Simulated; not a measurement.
# The 1T-PtTe2 monolayer between two gates

How does the 1T-PtTe2 monolayer take up charge from its gate?

Main program and level: unnamed code; plane-wave DFT, PBE-D3(BJ), built-in PAW.

### Step 1. Starting point

The cell holds 3 atoms: 2 Te and 1 Pt. Cell: a = 4.020 Å, b = 4.020 Å, c = 35.848 Å, α = 90.0°, β = 90.0°, γ = 120.0°. Vacuum lies along c.

### Step 2. Relaxation

The starting cell is a guess, so the in-plane lattice and the atoms are relaxed first, with the slab cut off from its images along the normal.

File input.yaml:

```yaml
crystal:
  lattice:
    - [4.02, 0.0, 0.0]
    - [-2.01, 3.4814221232, 0.0]
    - [0.0, 0.0, 35.8483267746]
  atoms:
    - { symbol: Te, position: [0.6666666667, 0.3333333333, 0.4658515893] }
    - { symbol: Pt, position: [0.0, 0.0, 0.5] }
    - { symbol: Te, position: [0.3333333333, 0.6666666667, 0.5341484107] }
  periodic: [true, true, false]
kpoints:
  mp_grid: { grid: [12, 12, 1] }
hamiltonian:
  xc: pbe
  dispersion: d3bj
scf:
  occupations: { method: fermi_dirac, width: 0.05 }
  convergence: { dr2_threshold: 1.0e-09 }
relax:
  f_tol: 0.004
  max_steps: 90
  cell: {}
output:
  write_potential: true
  write_density: true
  volumetric_format: npy
```

Run with:

```console
$ dft run input.yaml --threads 4 --pin off --max-ram 16384MiB --backend cpu --events-out ev --progress --plain --runs-dir out
```

Numbers of over 12 decimals in the logs are rounded to 6 here.

Log:

```text
Warning: relax.cell: scf.convergence.dr2_threshold = 1e-9 eV is looser than the 1.93597299264e-10 eV advised for a relaxation that steers and ends on the stress (1e-10 eV for each atom of the cell: 3, times the square of relax.cell.stress_2d_tol = 0.05 N/m over 12.4 Å (the atoms' height at the walk's start and 5 Å past either face), 4.017e-2 GPa, over a crystal's default 0.05). What an SCF threshold leaves in a stress goes as its square root, and in the free energy as the threshold itself, and one threshold admits the most on a small cell: [figures from the program's tests cut] Set scf.convergence.dr2_threshold to 1.93597299264e-10 eV or tighter. [rest of the remark cut]
Engine: dft, aarch64-unknown-linux-gnu
Pseudopotentials: kind: paw
Pseudopotential: Te, paw, valence charge 16, recommended cutoff 420 eV (normal), Te.paw
Pseudopotential: Pt, paw, valence charge 18, recommended cutoff 420 eV (normal), Pt.paw
Functional definition: PBE
  parameter kappa = 0.804
  parameter beta = 0.066725
  exchange = pbe_x(kappa = kappa, mu = beta*pi^2/3)
  correlation = pbe_c(beta = beta)
Crystal: 3 atoms, lattice volume = 501.709 Å³
Basis set: ecut = 420 eV, 9863 PW (Γ), exchange–correlation on 54×54×480 points (8 copies of the dense FFT grid, shifted against one another)
Bands: 30, of which v1, the nominal top of the filled ones, is band 25 counted from 1 (24 counted from 0)
Symmetry: 12 space group operations
Space group: P-3m1 (ITA 164), of the structure as read, at distance tolerance 7.9e-5 Å
k-points: 19 of 144
Non-local potential: Te, projectors of the file, l = 0: 2, l = 1: 2, l = 2: 2, l = 3: 2
Non-local potential: Pt, projectors of the file, l = 0: 3, l = 1: 2, l = 2: 2, l = 3: 1
PAW form: soft (Blöchl's): semilocal exchange-correlation on the pseudo side does not see the compensation charge
PAW one-centre angular grid: Te, 590 points (default); XC on 64 Gauss nodes
PAW one-centre angular grid: Pt, 590 points (default); XC on 64 Gauss nodes
Initial density: superposition of atomic densities (neutral atoms: chi_scale 0, normalization atom), corrected by the library's trained network
Initial wavefunctions: pseudopotential atomic-orbital guess
Functional: x = pbe(κ = 0.804, μ = 0.219515), c = pbe(β = 0.066725)
SCF iter   1: F=—  HF=-26484.738647 eV  |F-HF|=—  |Δ(HF+E_count)|=         —  Δρ=1.19e-3  dr2=8.89e-3  ethr=1.77e-3  ⟨swp⟩=16.4  Hψ=4285  notcnv=0
preconditioner: auto → Resta (q_TF=auto, 1.858 Å⁻¹)  ε∞=1.8  [insulator: Δε(μ)=0.679 eV  Ē_g=8.804 eV  σ=0.050 eV  W_gap=1.00  n_scr=50 (ndim 8)  ℏωp=7.8 eV  f_vac=0.814  D(μ)=0.01/eV (n_scr^D=0)  ε∞_Penn≈1.8  vacuum switching on, ρ_ref=5.6e-3 e/Å³]
SCF iter   2: F=—  HF=-26484.732864 eV  |F-HF|=—  |Δ(HF+E_count)|=   5.78e-3  Δρ=5.15e-4  dr2=2.09e-3  ethr=1.78e-5  ⟨swp⟩=4.2  Hψ=1766  notcnv=0  defer=2
SCF iter   3: F=—  HF=-26484.733040 eV  |F-HF|=—  |Δ(HF+E_count)|=   1.76e-4  Δρ=3.62e-4  dr2=7.10e-4  ethr=4.18e-6  ⟨swp⟩=3.1  Hψ=1081  notcnv=0  defer=2
SCF iter   4: F=—  HF=-26484.733132 eV  |F-HF|=—  |Δ(HF+E_count)|=   9.28e-5  Δρ=1.53e-4  dr2=8.14e-5  ethr=1.42e-6  ⟨swp⟩=2.9  Hψ=906  notcnv=0  defer=2
SCF iter   5: F=—  HF=-26484.733207 eV  |F-HF|=—  |Δ(HF+E_count)|=   7.46e-5  Δρ=4.86e-5  dr2=9.70e-6  ethr=1.63e-7  ⟨swp⟩=3.4  Hψ=1106  notcnv=0  defer=2
SCF iter   6: F=—  HF=-26484.733221 eV  |F-HF|=—  |Δ(HF+E_count)|=   1.41e-5  Δρ=8.79e-6  dr2=2.68e-7  ethr=1.94e-8  ⟨swp⟩=3.2  Hψ=1124  notcnv=0  defer=2
SCF iter   7: F=—  HF=-26484.733286 eV  |F-HF|=—  |Δ(HF+E_count)|=   6.49e-5  Δρ=2.08e-6  dr2=2.31e-8  ethr=5.36e-10  ⟨swp⟩=3.8  Hψ=1382  notcnv=0  defer=2
SCF iter   8: F=-26484.733286 eV  HF=-26484.733286 eV  |F-HF|=1.02e-9  |Δ(HF+E_count)|=   1.03e-8  Δρ=4.40e-7  dr2=5.99e-10  ethr=2.00e-12  ⟨swp⟩=12.1  Hψ=5097  notcnv=0
SCF 1 converged in 8 iterations: F = -26484.733286 eV  dr2 = 5.99e-10
  greatest PAW one-centre occupation: 1.000 electrons in one spin orbital (limit 2), on the Pt atom at site 1 (counted from 0), in its partial waves of l = 0
relax step   1: F+E_penalty+E_count = -26484.73328590 eV  Δ(F+E_penalty+E_count) = +0.000e0 eV  max|allowed force component| = 1.957e0 eV/Å  Δτ_max = 0.0000 Å  P = +4.099 N/m  Ω = 501.709 Å³  fix = [c, alpha, beta]  reactions: c +0.000 N/m  (8 SCF iters, accepted)
Crystal: 3 atoms, lattice volume = 505.324 Å³
Basis set: ecut = 420 eV, 9947 PW (Γ), exchange–correlation on 54×54×480 points (8 copies of the dense FFT grid, shifted against one another)
Initial density: handed on by an earlier stage of this run
Initial wavefunctions: those handed on with the density
iter 1 solved again at ethr=1.29e-4 eV; its pass at ethr=3.10e-3 eV (dr2=6.46e-2 eV) is discarded
SCF iter   1: F=—  HF=-26485.014645 eV  |F-HF|=—  |Δ(HF+E_count)|=         —  Δρ=4.27e-3  dr2=6.68e-2  ethr=1.29e-4  ⟨swp⟩=2.3  Hψ=4298  notcnv=0
preconditioner: auto → Resta (q_TF=auto, 1.855 Å⁻¹)  ε∞=1.9  [insulator: Δε(μ)=0.721 eV  Ē_g=8.158 eV  σ=0.050 eV  W_gap=1.00  n_scr=50 (ndim 8)  ℏωp=7.7 eV  f_vac=0.803  D(μ)=0.00/eV (n_scr^D=0)  ε∞_Penn≈1.9  vacuum switching on, ρ_ref=4.8e-3 e/Å³]
SCF iter   2: F=—  HF=-26485.006104 eV  |F-HF|=—  |Δ(HF+E_count)|=   8.54e-3  Δρ=2.47e-3  dr2=2.19e-2  ethr=1.29e-4  ⟨swp⟩=4.5  Hψ=1354  notcnv=0
SCF iter   3: F=—  HF=-26485.007323 eV  |F-HF|=—  |Δ(HF+E_count)|=   1.22e-3  Δρ=1.55e-3  dr2=1.79e-2  ethr=4.39e-5  ⟨swp⟩=2.6  Hψ=854  notcnv=0
SCF iter   4: F=—  HF=-26485.005128 eV  |F-HF|=—  |Δ(HF+E_count)|=   2.20e-3  Δρ=4.31e-4  dr2=7.55e-4  ethr=3.59e-5  ⟨swp⟩=2.9  Hψ=988  notcnv=0
SCF iter   5: F=—  HF=-26485.005134 eV  |F-HF|=—  |Δ(HF+E_count)|=   6.46e-6  Δρ=9.11e-5  dr2=3.15e-5  ethr=1.51e-6  ⟨swp⟩=3.0  Hψ=954  notcnv=0
SCF iter   6: F=—  HF=-26485.005182 eV  |F-HF|=—  |Δ(HF+E_count)|=   4.79e-5  Δρ=2.16e-5  dr2=2.85e-6  ethr=6.29e-8  ⟨swp⟩=3.3  Hψ=1120  notcnv=0
SCF iter   7: F=—  HF=-26485.005237 eV  |F-HF|=—  |Δ(HF+E_count)|=   5.49e-5  Δρ=4.57e-6  dr2=1.19e-7  ethr=5.71e-9  ⟨swp⟩=3.1  Hψ=989  notcnv=0
SCF iter   8: F=—  HF=-26485.005237 eV  |F-HF|=—  |Δ(HF+E_count)|=   5.43e-8  Δρ=1.01e-6  dr2=7.37e-9  ethr=2.39e-10  ⟨swp⟩=3.5  Hψ=1243  notcnv=0
SCF iter   9: F=-26485.005237 eV  HF=-26485.005237 eV  |F-HF|=1.07e-9  |Δ(HF+E_count)|=   4.63e-9  Δρ=1.10e-7  dr2=6.05e-11  ethr=2.00e-12  ⟨swp⟩=12.2  Hψ=4316  notcnv=0
SCF 2 converged in 9 iterations: F = -26485.005237 eV  dr2 = 6.05e-11
relax step   2: F+E_penalty+E_count = -26485.00523708 eV  Δ(F+E_penalty+E_count) = -2.720e-1 eV  max|allowed force component| = 4.614e-1 eV/Å  Δτ_max = 0.1979 Å  P = -2.300 N/m  Ω = 505.324 Å³  energy of the carried Pulay correction = -1.446e-4 eV  fix = [c, alpha, beta]  reactions: c -0.000 N/m  (9 SCF iters, accepted)
Crystal: 3 atoms, lattice volume = 502.929 Å³
Basis set: ecut = 420 eV, 9899 PW (Γ), exchange–correlation on 54×54×480 points (8 copies of the dense FFT grid, shifted against one another)
iter 1 solved again at ethr=9.87e-6 eV; its pass at ethr=3.10e-3 eV (dr2=4.93e-3 eV) is discarded
SCF iter   1: F=—  HF=-26485.031243 eV  |F-HF|=—  |Δ(HF+E_count)|=         —  Δρ=1.06e-3  dr2=4.28e-3  ethr=9.87e-6  ⟨swp⟩=3.8  Hψ=3799  notcnv=0
preconditioner: auto → Resta (q_TF=auto, 1.857 Å⁻¹)  ε∞=1.9  [insulator: Δε(μ)=0.840 eV  Ē_g=8.274 eV  σ=0.050 eV  W_gap=1.00  n_scr=50 (ndim 8)  ℏωp=7.8 eV  f_vac=0.807  D(μ)=0.00/eV (n_scr^D=0)  ε∞_Penn≈1.9  vacuum switching on, ρ_ref=5.0e-3 e/Å³]
SCF iter   2: F=—  HF=-26485.030685 eV  |F-HF|=—  |Δ(HF+E_count)|=   5.58e-4  Δρ=6.32e-4  dr2=1.59e-3  ethr=8.56e-6  ⟨swp⟩=3.6  Hψ=1117  notcnv=0
SCF iter   3: F=—  HF=-26485.030730 eV  |F-HF|=—  |Δ(HF+E_count)|=   4.56e-5  Δρ=4.20e-4  dr2=1.35e-3  ethr=3.18e-6  ⟨swp⟩=2.9  Hψ=939  notcnv=0
SCF iter   4: F=—  HF=-26485.030544 eV  |F-HF|=—  |Δ(HF+E_count)|=   1.87e-4  Δρ=9.28e-5  dr2=3.62e-5  ethr=2.70e-6  ⟨swp⟩=2.7  Hψ=853  notcnv=0
SCF iter   5: F=—  HF=-26485.030533 eV  |F-HF|=—  |Δ(HF+E_count)|=   1.02e-5  Δρ=2.50e-5  dr2=2.88e-6  ethr=7.24e-8  ⟨swp⟩=3.4  Hψ=1008  notcnv=0
SCF iter   6: F=—  HF=-26485.030595 eV  |F-HF|=—  |Δ(HF+E_count)|=   6.13e-5  Δρ=6.15e-6  dr2=2.83e-7  ethr=5.75e-9  ⟨swp⟩=3.5  Hψ=1215  notcnv=0
SCF iter   7: F=—  HF=-26485.030595 eV  |F-HF|=—  |Δ(HF+E_count)|=   6.51e-8  Δρ=1.06e-6  dr2=4.99e-9  ethr=5.66e-10  ⟨swp⟩=2.9  Hψ=948  notcnv=0
SCF iter   8: F=-26485.030595 eV  HF=-26485.030595 eV  |F-HF|=8.44e-10  |Δ(HF+E_count)|=   1.14e-8  Δρ=3.19e-7  dr2=8.02e-10  ethr=2.00e-12  ⟨swp⟩=12.7  Hψ=4517  notcnv=0
SCF 3 converged in 8 iterations: F = -26485.030595 eV  dr2 = 8.02e-10
relax step   3: F+E_penalty+E_count = -26485.03059488 eV  Δ(F+E_penalty+E_count) = -2.536e-2 eV  max|allowed force component| = 9.457e-2 eV/Å  Δτ_max = 0.0494 Å  P = -0.834 N/m  Ω = 502.929 Å³  energy of the carried Pulay correction = -4.893e-5 eV  fix = [c, alpha, beta]  reactions: c -0.000 N/m  (8 SCF iters, accepted)
[...]
relax step   4: F+E_penalty+E_count = -26485.04150011 eV  Δ(F+E_penalty+E_count) = -1.091e-2 eV  max|allowed force component| = 1.865e-2 eV/Å  Δτ_max = 0.0226 Å  P = -0.400 N/m  Ω = 495.456 Å³  energy of the carried Pulay correction = +2.525e-4 eV  fix = [c, alpha, beta]  reactions: c -0.000 N/m  (8 SCF iters, accepted)
[...]
relax step   5: F+E_penalty+E_count = -26485.04377892 eV  Δ(F+E_penalty+E_count) = -2.279e-3 eV  max|allowed force component| = 3.001e-3 eV/Å  Δτ_max = 0.0128 Å  P = +0.017 N/m  Ω = 490.131 Å³  energy of the carried Pulay correction = +4.701e-4 eV  fix = [c, alpha, beta]  reactions: c +0.000 N/m  (8 SCF iters, accepted)
Initial wavefunctions: pseudopotential atomic-orbital guess (no wavefunctions were taken with the density)
iter 1 solved again at ethr=1.77e-6 eV; its pass at ethr=3.10e-3 eV (dr2=8.83e-4 eV) is discarded
SCF iter   1: F=—  HF=-26485.043247 eV  |F-HF|=—  |Δ(HF+E_count)|=         —  Δρ=1.66e-5  dr2=2.27e-7  ethr=1.77e-6  ⟨swp⟩=6.2  Hψ=6268  notcnv=0
eigensolver tolerance schedule: the retry pair's looser diagonalisation over-reported the residual by 3891.77 of it (diagonalisation noise at an unbounded share of the residual, at the tolerance the schedule requests for it); recorded, not acted on — ethr = c·dr2/N_el stays at c = 1.0e-1
preconditioner: auto → Resta (q_TF=auto, 1.865 Å⁻¹)  ε∞=1.9  [insulator: Δε(μ)=0.664 eV  Ē_g=8.319 eV  σ=0.050 eV  W_gap=1.00  n_scr=50 (ndim 8)  ℏωp=7.9 eV  f_vac=0.804  D(μ)=0.00/eV (n_scr^D=0)  ε∞_Penn≈1.9  vacuum switching on, ρ_ref=5.0e-3 e/Å³]
SCF iter   2: F=—  HF=-26485.043322 eV  |F-HF|=—  |Δ(HF+E_count)|=   7.48e-5  Δρ=8.51e-6  dr2=1.36e-7  ethr=4.54e-10  ⟨swp⟩=4.8  Hψ=1815  notcnv=0
SCF iter   3: F=—  HF=-26485.043322 eV  |F-HF|=—  |Δ(HF+E_count)|=   5.73e-8  Δρ=5.45e-6  dr2=1.91e-7  ethr=2.72e-10  ⟨swp⟩=2.7  Hψ=1127  notcnv=0
SCF iter   4: F=—  HF=-26485.043322 eV  |F-HF|=—  |Δ(HF+E_count)|=   1.90e-8  Δρ=1.16e-6  dr2=2.33e-9  ethr=2.72e-10  ⟨swp⟩=2.6  Hψ=838  notcnv=0
SCF iter   5: F=-26485.043322 eV  HF=-26485.043322 eV  |F-HF|=1.82e-10  |Δ(HF+E_count)|=   1.01e-9  Δρ=1.99e-7  dr2=2.07e-10  ethr=2.00e-12  ⟨swp⟩=19.2  Hψ=5044  notcnv=0
SCF 6 converged in 5 iterations: F = -26485.043322 eV  dr2 = 2.07e-10
relax step   6: F+E_penalty+E_count = -26485.04332197 eV  Δ(F+E_penalty+E_count) = +4.570e-4 eV  max|allowed force component| = 3.049e-3 eV/Å  Δτ_max = 0.0000 Å  P = +0.017 N/m  Ω = 490.131 Å³  fix = [c, alpha, beta]  reactions: c +0.000 N/m  stress off target by 1.70e-2 N/m on what of the cell is left free  SCF on the basis re-selected at this cell (its energy is not comparable with the rows above)  (5 SCF iters)
basis re-selected at this cell: Δ(F+E_penalty+E_count) = +4.570e-4 eV, ΔP = -0.000 N/m vs the last step (what re-selecting the basis moved, of the pressure what is left beyond the Pulay correction that the steps carried, after the strain that the cell walked since its last selection, with what the two solves' SCF thresholds leave and, on support functions, any second-order correction that the steps lacked; it is no m [...]
SCF converged after 5 iterations
Free energy (F): -26485.043322 eV
Harris-Foulkes:  -26485.043322 eV  (|F-HF|=1.82e-10)
Internal energy: -26485.043235 eV  (E = F + TS)
E sigma→0 (E₀):  -26485.043279 eV
Entropy (-TS):   -0.000087 eV (-0.029 meV/atom)
Fermi energy:    -4.355871 eV
--- Per-component energies (eV) ---
  E_band       = -1594.111316
  E_kinetic    = 999.512065
  E_local      = -129292.610878  (includes V_loc(G=0)·N_el)
  E_nonlocal   = -421.731903
  E_hartree    = 64340.860923
  E_xc         = -510.630412
  E_vxc        = -511.419077  (∫ρ·V_xc dr)
  E_paw        = -18779.246841  (= ΣΔE_a)
  E_vpaw       = -1049.585148  (= ΣTr[D̂ρ^β])
  E_aug_tail   = -0.000156  (compensation charges beyond the density's cutoff)
  E_ewald      = 57179.840563
  E_disp       = -1.036596  (pairwise vdW)
  E_smearing   = -0.000087  (= −TS)
  E_closure    = 0.000000  (closes the sum)
  Σ components = -26485.043322   (vs F -26485.043322, Δ=0.00e0)
--- Forces (eV/Å), atoms counted from 1 ---
  atom   1  Te     0.00000000    -0.00000000    -0.00304873
  atom   2  Pt     0.00000000    -0.00000000     0.00000000
  atom   3  Te     0.00000000     0.00000000     0.00304873
  max |Σ_I F_I| component: 1.16e-18 eV/Å
--- 2D stress c σ (N/m, compression-positive) ---
        0.016961      -0.000000       0.000000
       -0.000000       0.016961       0.000000
        0.000000       0.000000       0.000000
  P = ½ c Tr σ = 0.0170 N/m
--- Band table (eV; the first three rows and the last of 19) ---
  k-point 0: bands = [... 21 lower, -6.7120, -5.4643, -4.6677, -4.6677, -2.3189, -2.3189, -0.9225, -0.6310, ... 1 higher]
  k-point 1: bands = [... 21 lower, -6.8418, -5.3464, -4.9376, -4.7300, -2.8685, -2.4392, -0.7213, -0.4291, ... 1 higher]
  k-point 2: bands = [... 21 lower, -7.1883, -5.4577, -5.0863, -4.9629, -3.7202, -2.6338, -0.3220, -0.1455, ... 1 higher]
  k-point 18: bands = [... 21 lower, -7.8485, -7.3054, -6.3943, -6.3943, -3.6767, -3.6767, -0.3636, 1.8187, ... 1 higher]
  the weakly bound empty levels are not read free of the cell's end (no_gap_told)
--- Relaxed structure (5 steps of the walk, 5 accepted, 1 SCFs on fresh bases) ---
  F+E_penalty+E_count = -26485.04332197 eV   max|allowed force component| = 3.049e-3 eV/Å   (the final SCF, on the basis selected at the relaxed cell)
  cell:  # Å, volume = 490.1308 Å³
    - [3.973345, 0, 0]
    - [-1.986672, 3.441018, 0]
    - [0, 0, 35.8483267746]
  atoms:
    - { symbol: Te, position: [0.666667, 0.333333, 0.460722] }
    - { symbol: Pt, position: [0, 0, 0.5] }
    - { symbol: Te, position: [0.333333, 0.666667, 0.539278] }
```

The job ended after 21 s (4 threads of Arm Neoverse V2, shared host; peak memory 0.91 GiB; 83 s of CPU time).

Relaxation path:

| step | energy less that of the first step (eV) | largest force component (eV/Å) | volume (Å³) |
| --- | --- | --- | --- |
| 1 | 0.0000 | 1.9573 | 501.71 |
| 2 | -0.2720 | 0.4614 | 505.32 |
| 3 | -0.2973 | 0.0946 | 502.93 |
| 4 | -0.3082 | 0.0187 | 495.46 |
| 5 | -0.3105 | 0.0030 | 490.13 |
| 6* | -0.3100 | 0.0030 | 490.13 |

Relaxation steps marked * repeat the geometry before them on a plane-wave basis chosen anew for their cell, so energy and pressure can jump there.

The run keeps the 12 symmetry operations that it works with, so distortions that break them were not tested.

| cell as run | before | after | change |
| --- | --- | --- | --- |
| a (Å) | 4.020 | 3.973 | -1.2 % |
| b (Å) | 4.020 | 3.973 | -1.2 % |

The atoms that moved most (Å, along periodic axes as changes of fractional coordinates times the final cell, across vacuum about the mean position):

| atom | dx | dy | dz | length |
| --- | --- | --- | --- | --- |
| Te1 | 0.000 | 0.000 | -0.184 | 0.184 |
| Te3 | 0.000 | 0.000 | 0.184 | 0.184 |

Final coordinates:

```xyz
3
Lattice="3.9733 0.0000 0.0000 -1.9867 3.4410 0.0000 0.0000 0.0000 35.8483" Properties=species:S:1:pos:R:3
Te    1.9867    1.1470   16.5161
Pt    0.0000    0.0000   17.9242
Te    0.0000    2.2940   19.3322
```

The lattice constant a goes from 4.020 to 3.973 Å.

(Continued in part 2 of 4.)

[Logs are printed without paths, hosts, clocks, repeated set-up lines and the standing remarks that a program may print on its own settings, such as how far it seeks lower states.]

[Hosts, paths, dates, database ids (printed as entryN), source tags and the programs' standing remarks are cut or masked in the printed files.]

[Maps of the electrostatic potential energy from the program leave out the sawtooth potential of an applied field or a dipole correction, so their vacuum need not be flat; planar profiles and work functions include it.]
